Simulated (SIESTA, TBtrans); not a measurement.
# Transport through 5 atomic layers of GaP(001), P-terminated, between Pt(100) leads (relaxed at zero bias, lead layers held)

A study of how the conductance of 5 atomic layers of GaP(001), P-terminated, between Pt(100) leads (relaxed at zero bias, lead layers held) changes with the level of theory. The current runs along the third cell vector; the first and last atoms are layers of the leads.

Method: PBE, numerical atomic orbitals (DZP), PseudoDojo norm-conserving files converted to PSML; other levels are named step by step, in the first sound run; inputs show where later runs differ, in SIESTA 5.4.2 and TBtrans 5.4.2.

**1. Set-up**

The cell holds 31 atoms: 26 Pt, 3 P and 2 Ga. Cell: a = 3.970 Å, b = 3.970 Å, c = 32.308 Å, α = 90.0°, β = 90.0°, γ = 90.0°. Regions: left electrode layer, 8 atoms (8 Pt); scattering region, 15 atoms (10 Pt, 3 P and 2 Ga); right electrode layer, 8 atoms (8 Pt). The structure's axis is c.

**2. Relaxation with the leads held**

The cell was put together by a script, and a conductance hangs on how the channel binds, so the channel relaxes first, in a cell of fixed length. The input lists the atoms that are held; the electrode layers are among them, since they must match the electrode run.

Input file RELAX.fdf:

```
SystemLabel RELAX
NumberOfAtoms 31
NumberOfSpecies 3
%block ChemicalSpeciesLabel
  1 78 Pt
  2 15 P
  3 31 Ga
%endblock ChemicalSpeciesLabel
LatticeConstant 1.0 Ang
%block LatticeVectors
  3.970000 0.000000 0.000000
  0.000000 3.970000 0.000000
  0.000000 0.000000 32.308392
%endblock LatticeVectors
AtomicCoordinatesFormat Ang
%block AtomicCoordinatesAndAtomicSpecies
  0.000000 0.000000 0.992500 1
  1.985000 1.985000 0.992500 1
  1.985000 0.000000 2.977500 1
  0.000000 1.985000 2.977500 1
  0.000000 0.000000 4.962500 1
  1.985000 1.985000 4.962500 1
  1.985000 0.000000 6.947500 1
  0.000000 1.985000 6.947500 1
  0.000000 0.000000 8.932500 1
  1.985000 1.985000 8.932500 1
  1.985000 0.000000 10.917500 1
  0.000000 1.985000 10.917500 1
  0.000000 0.000000 12.453688 2
  1.985000 0.000000 13.807692 3
  1.985000 1.985000 15.161696 2
  0.000000 1.985000 16.515700 3
  0.000000 0.000000 17.869703 2
  1.985000 0.000000 19.405892 1
  0.000000 1.985000 19.405892 1
  0.000000 0.000000 21.390892 1
  1.985000 1.985000 21.390892 1
  1.985000 0.000000 23.375892 1
  0.000000 1.985000 23.375892 1
  0.000000 0.000000 25.360892 1
  1.985000 1.985000 25.360892 1
  1.985000 0.000000 27.345892 1
  0.000000 1.985000 27.345892 1
  0.000000 0.000000 29.330892 1
  1.985000 1.985000 29.330892 1
  1.985000 0.000000 31.315892 1
  0.000000 1.985000 31.315892 1
%endblock AtomicCoordinatesAndAtomicSpecies
XC.Functional GGA
XC.Authors PBE
PAO.BasisSize DZP
PAO.EnergyShift 0.01 Ry
PAO.SplitNorm 0.15
Mesh.Cutoff 200 Ry
ElectronicTemperature 1200 K
Spin non-polarized
MaxSCFIterations 100
SCF.MustConverge false
SCF.DM.Tolerance 0.001
SCF.H.Tolerance 0.01 eV
SCF.Mixer.Method Pulay
SCF.Mixer.Weight 0.1
SCF.Mixer.History 8
WriteMullikenPop 1
%block kgrid.MonkhorstPack
  4 0 0 0.0
  0 4 0 0.0
  0 0 1 0.0
%endblock kgrid.MonkhorstPack
Diag.ParallelOverK true
MD.TypeOfRun Broyden
MD.Steps 14
MD.MaxForceTol 0.1 eV/Ang
MD.MaxDispl 0.15 Ang
Geometry.Must.Converge false
WriteForces true
WriteMDXmol true
%block Geometry.Constraints
  atom [1 -- 8]
  atom [24 -- 31]
%endblock Geometry.Constraints
```

Started as:

```sh
> OMP_NUM_THREADS=1 mpirun -n 4 siesta RELAX.fdf > relax.out
```

The program printed:

```text
[set-up: chosen lines alone; mixer, timer, moment and ruler lines and repeats of a warning are left out throughout]
                           *  WELCOME TO SIESTA  *
reinit: Reading from file RELAX.fdf
reinit: System Label: RELAX
Semicore shell(s) with  8 electrons included in the valence for Pt
Semicore shell(s) with 10 electrons included in the valence for Ga
%block PAO.Basis                 # Define Basis set
# WARNING: This information might be incomplete!
Pt                    5                    # Species label, number of l-shells
 n=5   0   1                         # n, l, Nzeta
   2.496
   1.000
 n=6   0   2                         # n, l, Nzeta
   6.393      4.658
   1.000      1.000
 n=5   1   1                         # n, l, Nzeta
   2.949
   1.000
 n=6   1   1                         # n, l, Nzeta
   6.393
   1.000
 n=5   2   2                         # n, l, Nzeta
   4.859      3.270
   1.000      1.000
P                     2                    # Species label, number of l-shells
 n=3   0   2                         # n, l, Nzeta
   4.859      3.414
   1.000      1.000
 n=3   1   2 P   1                   # n, l, Nzeta, Polarization, NzetaPol
   6.081      4.321
   1.000      1.000
Ga                    4                    # Species label, number of l-shells
 n=4   0   2                         # n, l, Nzeta
   5.761      4.135
   1.000      1.000
 n=4   1   2                         # n, l, Nzeta
   7.969      5.866
   1.000      1.000
 n=3   2   1                         # n, l, Nzeta
   3.094
   1.000
 n=4   2   1                         # n, l, Nzeta
   7.969
   1.000
%endblock PAO.Basis
siesta: System type = bulk
initatomlists: Number of atoms, orbitals, and projectors:     31   569   922
redata: Spin configuration                          = none
redata: Mesh Cutoff                                 =   200.0000 Ry
redata: Max. number of SCF Iter                     =      100
Total number of electrons:   509.000000
siesta: k-grid: Number of k-points = 11
  [ 1 -- 8 ]
  [ 24 -- 31 ]
                        Begin Broyden opt. move =      0
Attempting to read DM from file... Failed...
InitMesh: MESH = 36 x 36 x 288 = 373248
InitMesh: Mesh cutoff (required, used) =   200.000   219.612 Ry
[...]
iscf     Eharris(eV)        E_KS(eV)     FreeEng(eV)     dDmax    Ef(eV) dHmax(eV)
   scf:    1   -93472.467363   -95886.546812   -95888.041730  1.012845  0.207639234.981479
   scf:    2   329774.136107    38032.631414    38032.150681 39.079413  1.951396**********
   scf:    3   -83496.850778   -95928.229211   -95928.970451 39.315544 -0.873614213.909292
   scf:    4   -95085.492172   -96757.637596   -96758.828634  0.762666 -0.887963112.760848
   scf:    5   -97009.842410   -96965.453435   -96966.841699  0.262319 -1.173709 62.201058
   scf:    6   -96230.424876   -96865.933124   -96867.266806  0.252626 -1.376981 97.299101
   scf:    7   -96678.970982   -96823.517569   -96824.852797  0.106589 -1.429055109.076989
   scf:    8   -97142.641816   -97030.459570   -97031.941082  0.197196 -1.740366 52.300188
   scf:    9   -96853.789972   -97034.306046   -97035.802203  0.220299 -2.007470 37.991237
   scf:   10   -96480.005059   -96813.076629   -96814.430379  0.183856 -2.206804106.075877
   scf:   11   -96966.301009   -97077.883922   -97079.291684  0.220935 -2.280824 18.156053
   scf:   12   -97091.460881   -97086.938505   -97088.403289  0.053918 -2.331989 11.057190
[... 86 or more further cycles, with the geometry moves between them ...]
   scf:    2   289220.124811    31283.644010    31283.136411 45.596621  2.141970**********
   scf:    3  -102168.423107   -97004.249352   -97005.674523 45.586180 -2.375721 55.594813
   scf:    4   -97023.006823   -97044.970068   -97046.418457  0.071830 -2.382115 45.175572
   scf:    5   -97094.748885   -97075.152685   -97076.614268  0.035296 -2.394275 26.234362
   scf:    6   -97095.293400   -97088.557266   -97090.030316  0.020837 -2.385201  9.002295
   scf:    7   -97087.730674   -97088.178781   -97089.652364  0.003456 -2.384952  9.896280
   scf:    8   -97090.981386   -97090.022115   -97091.498696  0.007466 -2.380667  3.444884
   scf:    9   -97090.368219   -97090.256317   -97091.733305  0.002694 -2.379188  1.087555
   scf:   10   -97090.289698   -97090.276937   -97091.753671  0.000929 -2.378857  0.507120
   scf:   11   -97090.280131   -97090.281803   -97091.758806  0.000755 -2.378470  0.062051
   scf:   12   -97090.282141   -97090.282026   -97091.758906  0.000291 -2.378422  0.011322
   scf:   13   -97090.281966   -97090.281999   -97091.758918  0.000113 -2.378330  0.004317
SCF Convergence by DM+H criterion
max |DM_out - DM_in|         :     0.0001125054
max |H_out - H_in|      (eV) :     0.0043168897
SCF cycle converged after 13 iterations
[...]
siesta: E_KS(eV) =           -97090.2820
[...]
Max    0.059509    constrained
[...]
outcoor: Relaxed atomic coordinates (Ang):
[...]
siesta: Final energy (eV):
siesta:  Band Struct. =  -15882.098464
siesta:       Kinetic =   29959.960094
siesta:       Hartree =   72744.599671
siesta:         Edftu =       0.000000
siesta:       Eso     =       0.000000
siesta:    Ext. field =       0.000000
siesta:         Exch. =  -17013.736916
siesta:         Corr. =   -1098.585527
siesta:     Bulk bias =       0.000000
siesta:   Exch.-corr. =  -18112.322443
siesta:  Ion-electron = -178367.070636
siesta:       Ion-ion =   -3315.448685
siesta:       Ekinion =       0.000000
siesta: D3 dispersion =       0.000000
siesta:         Total =  -97090.281999
siesta:         Fermi =      -2.378330
siesta: Atomic forces (eV/Ang):
siesta:      1   -0.000000   -0.000000    0.042504
siesta:      2    0.000000   -0.000000   -0.045597
siesta:      3    0.000000   -0.000000   -0.009137
siesta:      4    0.000000    0.000000    0.045136
siesta:      5    0.000000   -0.000000   -0.093102
siesta:      6    0.000000    0.000000    0.132027
siesta:      7   -0.000000    0.000000   -0.026947
siesta:      8    0.000000   -0.000000   -0.232881
siesta:      9    0.000000    0.000000    0.012358
siesta:     10   -0.000000   -0.000000    0.000219
siesta:     11   -0.000000   -0.000000    0.020830
siesta:     12    0.000000    0.000000    0.059509
siesta:     13    0.000000   -0.000000    0.000033
siesta:     14    0.000000   -0.000000   -0.015152
siesta:     15    0.000000   -0.000000   -0.001099
siesta:     16    0.000000   -0.000000    0.013040
siesta:     17    0.000000   -0.000000    0.006634
siesta:     18    0.000000    0.000000   -0.054945
siesta:     19   -0.000000   -0.000000   -0.000125
siesta:     20    0.000000   -0.000000   -0.002034
siesta:     21   -0.000000    0.000000    0.033166
siesta:     22    0.000000    0.000000   -0.024981
siesta:     23    0.000000   -0.000000   -0.040192
siesta:     24    0.000000    0.000000    0.200302
siesta:     25   -0.000000   -0.000000   -0.025036
siesta:     26   -0.000000    0.000000   -0.054170
siesta:     27    0.000000   -0.000000    0.007152
siesta:     28    0.000000    0.000000   -0.044671
siesta:     29    0.000000   -0.000000    0.043693
siesta:     30    0.000000    0.000000    0.009688
siesta:     31   -0.000000   -0.000000    0.002313
siesta: ----------------------------------------
siesta:    Tot   -0.000000    0.000000   -0.041464
[...]
WARNING: BASIS_ENTHALPY and BASIS_HARRIS_ENTHALPY files are deprecated. They will be removed in future releases.
[...]
Mulliken Atomic Populations:
Atom #   charge [q] valence [e]  Species
     1    -0.000511   18.000511  Pt
     2     0.000262   17.999738  Pt
     3     0.000306   17.999694  Pt
     4    -0.000675   18.000675  Pt
     5     0.002073   17.997927  Pt
     6    -0.002206   18.002206  Pt
     7    -0.005772   18.005772  Pt
     8    -0.003660   18.003660  Pt
     9    -0.035630   18.035630  Pt
    10    -0.031514   18.031514  Pt
    11     0.145962   17.854038  Pt
    12     0.061771   17.938229  Pt
    13     0.048612    4.951388  P
    14    -0.343345   13.343345  Ga
    15     0.328579    4.671421  P
    16    -0.343436   13.343436  Ga
    17     0.048117    4.951883  P
    18     0.060817   17.939183  Pt
    19     0.145464   17.854536  Pt
    20    -0.033610   18.033610  Pt
    21    -0.028377   18.028377  Pt
    22    -0.004841   18.004841  Pt
    23    -0.006969   18.006969  Pt
    24     0.000663   17.999337  Pt
    25    -0.003241   18.003241  Pt
    26     0.000260   17.999740  Pt
    27     0.001308   17.998692  Pt
    28    -0.000549   18.000549  Pt
    29     0.000233   17.999767  Pt
    30    -0.000028   18.000028  Pt
    31    -0.000063   18.000063  Pt
--------------------
 Total    -0.000000
[...]
Job completed
Job completed
```

It took 12 min on 4 MPI ranks of Intel Xeon Platinum 8259CL at 2.50GHz (Skylake/Cascade Lake), shared host; peak memory 1.2 GiB.

Relaxation path:

| step | energy less that of the first step (eV) |
| --- | --- |
| 1 | 0.0000 |
| 2 | -0.2054 |
| 3 | -0.3938 |
| 4 | -0.4096 |

The atoms that moved most (Å):

| atom | dx | dy | dz | length |
| --- | --- | --- | --- | --- |
| Pt18 | 0.000 | 0.000 | -0.114 | 0.114 |
| Pt12 | 0.000 | 0.000 | 0.113 | 0.113 |
| P13 | 0.000 | 0.000 | -0.103 | 0.103 |
| P17 | 0.000 | 0.000 | 0.102 | 0.102 |
| Pt21 | 0.000 | 0.000 | 0.041 | 0.041 |
| Pt10 | 0.000 | 0.000 | -0.034 | 0.034 |
| Pt22 | 0.000 | 0.000 | 0.021 | 0.021 |
| Pt19 | 0.000 | 0.000 | -0.020 | 0.020 |

Final coordinates:

```xyz
31
Lattice="3.9700 0.0000 0.0000 0.0000 3.9700 0.0000 0.0000 0.0000 32.3084" Properties=species:S:1:pos:R:3 pbc="T T T"
Pt    0.0000    0.0000    0.9925
Pt    1.9850    1.9850    0.9925
Pt    1.9850    0.0000    2.9775
Pt    0.0000    1.9850    2.9775
Pt    0.0000    0.0000    4.9625
Pt    1.9850    1.9850    4.9625
Pt    1.9850    0.0000    6.9475
Pt    0.0000    1.9850    6.9475
Pt    0.0000    0.0000    8.9509
Pt    1.9850    1.9850    8.8981
Pt    1.9850    0.0000   10.9364
Pt    0.0000    1.9850   11.0304
P     0.0000    0.0000   12.3510
Ga    1.9850    0.0000   13.8243
P     1.9850    1.9850   15.1615
Ga    0.0000    1.9850   16.4982
P     0.0000    0.0000   17.9722
Pt    1.9850    0.0000   19.2922
Pt    0.0000    1.9850   19.3863
Pt    0.0000    0.0000   21.3763
Pt    1.9850    1.9850   21.4318
Pt    1.9850    0.0000   23.3971
Pt    0.0000    1.9850   23.3802
Pt    0.0000    0.0000   25.3609
Pt    1.9850    1.9850   25.3609
Pt    1.9850    0.0000   27.3459
Pt    0.0000    1.9850   27.3459
Pt    0.0000    0.0000   29.3309
Pt    1.9850    1.9850   29.3309
Pt    1.9850    0.0000   31.3159
Pt    0.0000    1.9850   31.3159
```

Numbers from this step:

| Item | Value |
| --- | --- |
| free energy | -97091.7589 eV |
| Fermi energy | -2.378 eV |
| orbitals | 569 |
| largest force component on a free atom | 0.05951 eV/Å |
| geometry steps | 5 |

The path lists 4 of the run's 5 geometries; the energy of the last one is missing from the table. From the first geometry to the last the energy changes by -0.410 eV.

**3. One principal layer of the lead**

This step: PBE, numerical atomic orbitals (DZP), PseudoDojo norm-conserving files converted to PSML; periodic bulk run (SIESTA 5.4.2).

System of this step: principal layer of the lead. The cell holds 8 atoms: 8 Pt. Cell: a = 3.970 Å, b = 3.970 Å, c = 7.940 Å, α = 90.0°, β = 90.0°, γ = 90.0°. The structure's axis is c.

First the electrode alone: a periodic run of one principal layer, saved for the self-energies. Its Fermi level is the reference for all that follows.

Input file ELEC.fdf:

```
SystemLabel ELEC
NumberOfAtoms 8
NumberOfSpecies 3
%block ChemicalSpeciesLabel
  1 78 Pt
  2 15 P
  3 31 Ga
%endblock ChemicalSpeciesLabel
LatticeConstant 1.0 Ang
%block LatticeVectors
  3.970000 0.000000 0.000000
  0.000000 3.970000 0.000000
  0.000000 0.000000 7.940000
%endblock LatticeVectors
AtomicCoordinatesFormat Ang
%block AtomicCoordinatesAndAtomicSpecies
  0.000000 0.000000 0.992500 1
  1.985000 1.985000 0.992500 1
  1.985000 0.000000 2.977500 1
  0.000000 1.985000 2.977500 1
  0.000000 0.000000 4.962500 1
  1.985000 1.985000 4.962500 1
  1.985000 0.000000 6.947500 1
  0.000000 1.985000 6.947500 1
%endblock AtomicCoordinatesAndAtomicSpecies
XC.Functional GGA
XC.Authors PBE
PAO.BasisSize DZP
PAO.EnergyShift 0.01 Ry
PAO.SplitNorm 0.15
Mesh.Cutoff 300 Ry
ElectronicTemperature 300 K
Spin non-polarized
MaxSCFIterations 200
SCF.MustConverge true
SCF.DM.Tolerance 0.0001
SCF.H.Tolerance 0.001 eV
SCF.Mixer.Method Pulay
SCF.Mixer.Weight 0.05
SCF.Mixer.History 10
WriteMullikenPop 1
%block kgrid.MonkhorstPack
  8 0 0 0.0
  0 8 0 0.0
  0 0 12 0.0
%endblock kgrid.MonkhorstPack
Diag.ParallelOverK true
TS.HS.Save true
TS.DE.Save true
```

Started as:

```sh
> OMP_NUM_THREADS=1 mpirun -n 4 siesta ELEC.fdf > periodic.lead.out
```

The program printed:

```text
[set-up: chosen lines alone; mixer, timer, moment and ruler lines and repeats of a warning are left out throughout]
                           *  WELCOME TO SIESTA  *
reinit: Reading from file ELEC.fdf
reinit: System Label: ELEC
Semicore shell(s) with  8 electrons included in the valence for Pt
Semicore shell(s) with 10 electrons included in the valence for Ga
%block PAO.Basis                 # Define Basis set
# WARNING: This information might be incomplete!
Pt                    5                    # Species label, number of l-shells
 n=5   0   1                         # n, l, Nzeta
   2.496
   1.000
 n=6   0   2                         # n, l, Nzeta
   6.393      4.658
   1.000      1.000
 n=5   1   1                         # n, l, Nzeta
   2.949
   1.000
 n=6   1   1                         # n, l, Nzeta
   6.393
   1.000
 n=5   2   2                         # n, l, Nzeta
   4.859      3.270
   1.000      1.000
P                     2                    # Species label, number of l-shells
 n=3   0   2                         # n, l, Nzeta
   4.859      3.414
   1.000      1.000
 n=3   1   2 P   1                   # n, l, Nzeta, Polarization, NzetaPol
   6.081      4.321
   1.000      1.000
Ga                    4                    # Species label, number of l-shells
 n=4   0   2                         # n, l, Nzeta
   5.761      4.135
   1.000      1.000
 n=4   1   2                         # n, l, Nzeta
   7.969      5.866
   1.000      1.000
 n=3   2   1                         # n, l, Nzeta
   3.094
   1.000
 n=4   2   1                         # n, l, Nzeta
   7.969
   1.000
%endblock PAO.Basis
siesta: System type = bulk
initatomlists: Number of atoms, orbitals, and projectors:      8   152   256
redata: Spin configuration                          = none
redata: Mesh Cutoff                                 =   300.0000 Ry
redata: Max. number of SCF Iter                     =      200
Total number of electrons:   144.000000
siesta: k-grid: Number of k-points = 424
Attempting to read DM from file... Failed...
InitMesh: MESH = 48 x 48 x 90 = 207360
InitMesh: Mesh cutoff (required, used) =   300.000   355.096 Ry
[...]
iscf     Eharris(eV)        E_KS(eV)     FreeEng(eV)     dDmax    Ef(eV) dHmax(eV)
   scf:    1   -28371.127374   -28402.120645   -28402.149347  1.024533  0.466691  9.488851
   scf:    2   -28409.007989   -28405.614736   -28405.644279  0.077536  0.211273  8.510720
   scf:    3   -28426.274393   -28419.865586   -28419.902505  0.588561 -2.044163  0.101860
   scf:    4   -28419.871325   -28419.872344   -28419.909076  0.014690 -1.982768  0.155258
   scf:    5   -28419.874592   -28419.873745   -28419.911260  0.011533 -2.054573  0.011317
   scf:    6   -28419.873746   -28419.873746   -28419.911264  0.000118 -2.055221  0.009503
   scf:    7   -28419.873738   -28419.873744   -28419.911273  0.000676 -2.060501  0.000355
mix: Pulay -- inversion failed, > SVD [rank/size] 3 / 6
   scf:    8   -28419.873744   -28419.873744   -28419.911273  0.000019 -2.060435  0.000077
SCF Convergence by DM+H criterion
max |DM_out - DM_in|         :     0.0000192685
max |H_out - H_in|      (eV) :     0.0000774602
SCF cycle converged after 8 iterations
[...]
siesta: E_KS(eV) =           -28419.8737
[...]
Max    0.005025    constrained
[...]
siesta: Final energy (eV):
siesta:  Band Struct. =   -4672.665856
siesta:       Kinetic =    8100.713364
siesta:       Hartree =    4254.473955
siesta:         Edftu =       0.000000
siesta:       Eso     =       0.000000
siesta:    Ext. field =       0.000000
siesta:         Exch. =   -4855.865259
siesta:         Corr. =    -313.940213
siesta:     Bulk bias =       0.000000
siesta:   Exch.-corr. =   -5169.805471
siesta:  Ion-electron =  -17576.542012
siesta:       Ion-ion =  -18028.713580
siesta:       Ekinion =       0.000000
siesta: D3 dispersion =       0.000000
siesta:         Total =  -28419.873744
siesta:         Fermi =      -2.060435
[...]
WARNING: BASIS_ENTHALPY and BASIS_HARRIS_ENTHALPY files are deprecated. They will be removed in future releases.
[...]
Mulliken Atomic Populations:
Atom #   charge [q] valence [e]  Species
     1    -0.000000   18.000000  Pt
     2     0.000000   18.000000  Pt
     3    -0.000000   18.000000  Pt
     4     0.000000   18.000000  Pt
     5    -0.000000   18.000000  Pt
     6     0.000000   18.000000  Pt
     7    -0.000000   18.000000  Pt
     8     0.000000   18.000000  Pt
--------------------
 Total     0.000000
[...]
Job completed
Job completed
```

Run time: 34 s. Hardware: 4 MPI ranks; peak memory 0.87 GiB.

Numbers from this step:

```yaml
free_energy: -28419.9113 eV
fermi_energy: -2.060 eV
orbitals: 152
largest_coupling_past_the_next_principal_layer: 0 eV
```

SIESTA lists orbital radii in bohr. The longest on the lead's atoms, 6.39 bohr, is 3.38 Å, so two such orbitals overlap up to 6.77 Å; the nearest atoms of layers two apart are 10.12 Å apart. The projectors of the pseudopotentials let the Hamiltonian reach a little farther than the overlap.

The open system couples each principal layer to its neighbours alone. The stored Hamiltonian has no element past the next layer.

(Continued in part 2 of 3.)

[Logs are printed without paths, hosts, clocks, repeated set-up lines and the standing remarks that a program may print on its own settings, such as how far it seeks lower states.]

[Hosts, paths, dates, database ids (printed as entryN), source tags and the programs' standing remarks are cut or masked in the printed files.]

[The hand estimate by Mott's formula is printed only where it lies within 25 % of the full integral.]
